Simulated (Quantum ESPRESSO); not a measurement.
# GaN (2H polytype, cell built by hand): band edges, effective masses and transport, part 4 of 7

Aim: where do the bands of GaN (2H polytype, cell built by hand) have their extrema, how heavy are electrons and holes, and what Seebeck coefficient follows?

Quantum ESPRESSO 7.5; DFT PBEsol, scalar-relativistic, plane waves, GBRV ultrasoft pseudopotentials.

So far, gap on the ground-state mesh (eV): step 2 (a first look on a coarse mesh) 1.82; step 3 (relaxing the structure) 1.91. The relaxed cell has a = 3.181, c = 5.183 Å (conventional setting).

## (5) Bands over the whole zone

Transport needs the bands over the whole zone. They are solved at fixed density on 18×18×8 points, with empty bands.

nscf.in reads:

```
&CONTROL
  verbosity = 'high'
  calculation = 'nscf'
  prefix      = 'x'
  outdir      = './tmp'
  pseudo_dir  = './pseudo'
/
&SYSTEM
  nbnd = 34
  ibrav       = 0
  nat         = 4
  ntyp        = 2
  ecutwfc     = 45.0
  ecutrho     = 270.0
  occupations = 'fixed'
/
&ELECTRONS
  diago_full_acc = .true.
  diago_thr_init = 1.0d-9
  conv_thr         = 1.0d-12
  mixing_beta      = 0.7
  electron_maxstep = 100
/
ATOMIC_SPECIES
 Ga     69.7230  Ga.upf
 N      14.0070  N.upf
CELL_PARAMETERS angstrom
     3.181046653    0.000000000    0.000000000
    -1.590523326    2.754867212    0.000000000
     0.000000000    0.000000000    5.183039764
ATOMIC_POSITIONS crystal
 Ga     0.333333333   0.666666667  -0.000796120
 Ga     0.666666667   0.333333333   0.499203880
 N      0.333333333   0.666666667   0.375796119
 N      0.666666667   0.333333333   0.875796120
K_POINTS automatic
 18 18 8 0 0 0
```

On the command line:

```
> OMP_NUM_THREADS=1 mpirun -n 4 pw.x -nk 4 -in nscf.in > nscf.out
```

The log of the run:

```text
[banner, memory and clock lines left out]
Program PWSCF v.7.5

     Atomic positions and unit cell read from directory:
     ./tmp/x.save/

     Message from routine setup:
     using ibrav=0 with symmetry is DISCOURAGED, use correct ibrav instead

     G-vector sticks info

     bravais-lattice index     =            0
     lattice parameter (alat)  =       6.0113  a.u.
     unit-cell volume          =     306.5151 (a.u.)^3
     number of atoms/cell      =            4
     number of atomic types    =            2
     number of electrons       =        48.00
     number of Kohn-Sham states=           34
     kinetic-energy cutoff     =      45.0000  Ry
     charge density cutoff     =     270.0000  Ry
     Exchange-correlation= SLA  PW   PSX  PSC
                           (   1   4  10   8   0   0   0)

     celldm(1)=   6.011307  celldm(2)=   0.000000  celldm(3)=   0.000000
     celldm(4)=   0.000000  celldm(5)=   0.000000  celldm(6)=   0.000000

     crystal axes: (cart. coord. in units of alat)
               a(1) = (   1.000000   0.000000   0.000000 )
               a(2) = (  -0.500000   0.866025   0.000000 )
               a(3) = (   0.000000   0.000000   1.629350 )

     reciprocal axes: (cart. coord. in units 2 pi/alat)
               b(1) = (  1.000000  0.577350 -0.000000 )
               b(2) = (  0.000000  1.154701  0.000000 )
               b(3) = (  0.000000 -0.000000  0.613742 )

     PseudoPot. # 1 for Ga read from file:
     ./pseudo/Ga.upf
     Pseudo is Ultrasoft + core correction, Zval = 19.0
     Using radial grid of  871 points,  6 beta functions with:
                l(1) =   0
                l(2) =   0
                l(3) =   1
                l(4) =   1
                l(5) =   2
                l(6) =   2
     Q(r) pseudized with  8 coefficients,  rinner =    1.250   1.250   1.250
                                                       1.250   1.250

     PseudoPot. # 2 for N  read from file:
     ./pseudo/N.upf
     Pseudo is Ultrasoft + core correction, Zval =  5.0
     Using radial grid of  729 points,  4 beta functions with:
                l(1) =   0
                l(2) =   0
                l(3) =   1
                l(4) =   1
     Q(r) pseudized with  8 coefficients,  rinner =    0.900   0.900   0.900

     atomic species   valence    mass     pseudopotential
     Ga               19.00    69.72300     Ga( 1.00)
     N                 5.00    14.00700     N ( 1.00)

     12 Sym. Ops. (no inversion) found ( 6 have fractional translation)

   Cartesian axes

     site n.     atom                  positions (alat units)
         1        Ga     tau(   1) = (  -0.0000000   0.5773503  -0.0012972  )
         2        Ga     tau(   2) = (   0.5000000   0.2886751   0.8133781  )
         3        N      tau(   3) = (  -0.0000000   0.5773503   0.6123036  )
         4        N      tau(   4) = (   0.5000000   0.2886751   1.4269788  )

   Crystallographic axes

     site n.     atom                  positions (cryst. coord.)
         1        Ga     tau(   1) = (  0.3333333  0.6666667 -0.0007961  )
         2        Ga     tau(   2) = (  0.6666667  0.3333333  0.4992039  )
         3        N      tau(   3) = (  0.3333333  0.6666667  0.3757961  )
         4        N      tau(   4) = (  0.6666667  0.3333333  0.8757961  )

     number of k points=   185
                       cart. coord. in units 2pi/alat
        k(    1) = (   0.0000000   0.0000000   0.0000000), wk =   0.0007716
        k(    2) = (   0.0000000   0.0000000   0.0767177), wk =   0.0015432
        k(    3) = (   0.0000000   0.0000000   0.1534354), wk =   0.0015432
        k(    4) = (   0.0000000   0.0000000   0.2301531), wk =   0.0015432
        k(    5) = (   0.0000000   0.0000000  -0.3068708), wk =   0.0007716
        k(    6) = (   0.0000000   0.0641500   0.0000000), wk =   0.0046296
        [...]

                       cryst. coord.
        k(    1) = (   0.0000000   0.0000000   0.0000000), wk =   0.0007716
        k(    2) = (   0.0000000   0.0000000   0.1250000), wk =   0.0015432
        k(    3) = (   0.0000000   0.0000000   0.2500000), wk =   0.0015432
        k(    4) = (   0.0000000   0.0000000   0.3750000), wk =   0.0015432
        k(    5) = (   0.0000000   0.0000000  -0.5000000), wk =   0.0007716
        k(    6) = (   0.0000000   0.0555556   0.0000000), wk =   0.0046296
        [...]

     Dense  grid:    22971 G-vectors     FFT dimensions: (  32,  32,  54)

     Smooth grid:    12467 G-vectors     FFT dimensions: (  25,  25,  48)

     Dynamical RAM for                 wfc:       0.81 MB

     Dynamical RAM for     wfc (w. buffer):       0.81 MB

     Dynamical RAM for           str. fact:       0.70 MB

     Dynamical RAM for           local pot:       0.00 MB

     Dynamical RAM for          nlocal pot:       1.24 MB

     Dynamical RAM for                qrad:       2.64 MB

     Dynamical RAM for          rho,v,vnew:       2.32 MB

     Dynamical RAM for           G-vectors:       1.41 MB

     Dynamical RAM for          h,s,v(r/c):       0.21 MB

     Dynamical RAM for          <psi|beta>:       0.03 MB

     Dynamical RAM for                 psi:       1.62 MB

     Dynamical RAM for                hpsi:       1.62 MB

     Dynamical RAM for                spsi:       1.62 MB

     Dynamical RAM for      wfcinit/wfcrot:       1.65 MB

     Dynamical RAM for           addusdens:      16.73 MB

     The potential is recalculated from file :
     ./tmp/x.save/charge-density

     Starting wfcs are   32 randomized atomic wfcs +    2 random wfcs

     Band Structure Calculation
     Davidson diagonalization with overlap

     Computing kpt #:     1  of    47 on this pool

     Computing kpt #:     2  of    47 on this pool

     Computing kpt #:     3  of    47 on this pool

     Computing kpt #:     4  of    47 on this pool

     Computing kpt #:     5  of    47 on this pool

     Computing kpt #:     6  of    47 on this pool

     Computing kpt #:     7  of    47 on this pool

     Computing kpt #:     8  of    47 on this pool

     Computing kpt #:     9  of    47 on this pool

     Computing kpt #:    10  of    47 on this pool

     Computing kpt #:    11  of    47 on this pool

     Computing kpt #:    12  of    47 on this pool

     Computing kpt #:    13  of    47 on this pool

     Computing kpt #:    14  of    47 on this pool

     Computing kpt #:    15  of    47 on this pool

     Computing kpt #:    16  of    47 on this pool

[...]
Computing kpt #:    40  of    47 on this pool

     Computing kpt #:    41  of    47 on this pool

     Computing kpt #:    42  of    47 on this pool

     Computing kpt #:    43  of    47 on this pool

     Computing kpt #:    44  of    47 on this pool

     Computing kpt #:    45  of    47 on this pool

     Computing kpt #:    46  of    47 on this pool

     Computing kpt #:    47  of    47 on this pool

     ethr =  1.00E-09,  avg # of iterations = 24.7

     End of band structure calculation

          k = 0.0000 0.0000 0.0000 (  1545 PWs)   bands (ev):

   -81.6659 -81.6646 -81.6633 -81.6633 -81.6626 -81.6626  -5.1854  -4.2127
    -2.5751  -2.5604  -2.5604  -2.4973  -2.4973  -2.2959  -2.2959  -2.1944
    -2.1944  -0.9509   3.6713   9.7897   9.7897  10.7958  10.8406  10.8406
    12.7459  15.0603  19.9601  20.6747  20.6747  21.5008  22.5094  22.5094
    25.2543  26.3917

          k = 0.0000 0.0000 0.0767 (  1575 PWs)   bands (ev):

   -81.6663 -81.6655 -81.6634 -81.6634 -81.6630 -81.6630  -5.1377  -4.2316
    -2.5637  -2.5596  -2.5596  -2.5012  -2.5012  -2.2906  -2.2906  -2.1969
    -2.1969  -1.1250   3.9746   9.8278   9.8278  10.2868  10.7987  10.7987
    13.1814  15.0927  19.8474  20.6908  20.6908  21.1020  22.3578  22.3578
    25.4273  26.6053

          k = 0.0000 0.0000 0.1534 (  1557 PWs)   bands (ev):

   -81.6665 -81.6650 -81.6633 -81.6633 -81.6626 -81.6626  -5.0029  -4.2946
    -2.5565  -2.5565  -2.5213  -2.5116  -2.5116  -2.2761  -2.2761  -2.2047
    -2.2047  -1.5177   4.7535   9.2864   9.9370   9.9370  10.6802  10.6802
    13.9437  15.1688  19.5670  20.2939  20.7592  20.7592  21.9910  21.9910
    25.8163  27.2112

          k = 0.0000 0.0000 0.2302 (  1551 PWs)   bands (ev):

   -81.6659 -81.6651 -81.6632 -81.6632 -81.6628 -81.6628  -4.8074  -4.4150
    -2.5498  -2.5498  -2.5254  -2.5254  -2.4238  -2.2564  -2.2564  -2.2178
    -2.2178  -1.9253   5.7958   8.1439  10.1027  10.1027  10.5050  10.5050
    14.6288  15.2096  19.2819  19.5812  20.9178  20.9178  21.5650  21.5650
    26.3398  27.6983

     [... levels at further points cut ...]
          k = 0.3333 0.5774-0.3069 (  1560 PWs)   bands (ev):

   -81.6657 -81.6657 -81.6639 -81.6639 -81.6638 -81.6638  -4.0309  -4.0309
    -2.4369  -2.4369  -2.4198  -2.4198  -2.2770  -2.2770  -2.2507  -2.2507
    -0.4931  -0.4931   4.5938   4.5938   6.5610   6.5610   9.3348   9.3348
    17.1958  17.1958  18.0457  18.0457  19.8667  19.8667  24.6741  24.6741
    24.9990  24.9990

     highest occupied, lowest unoccupied level (ev):    10.8406   12.7459

     XML data file, pseudopotentials, collected wavefunctions
```

Elapsed: 34 s, on 4 MPI ranks of Intel Xeon at 2.70GHz, shared host; peak memory 0.08 GiB.

Numbers from this step:

* gap on the band mesh: 1.905 eV

[end of part 4 of 7]

[Launcher and loader lines and one remark on files are left out of these logs.]

[Logs are printed without paths, hosts, clocks, repeated set-up lines and the standing remarks that a program may print on its own settings, such as how far it seeks lower states.]

[Hosts, paths, dates, database ids (printed as entryN), source tags and the programs' standing remarks are cut or masked in the printed files.]
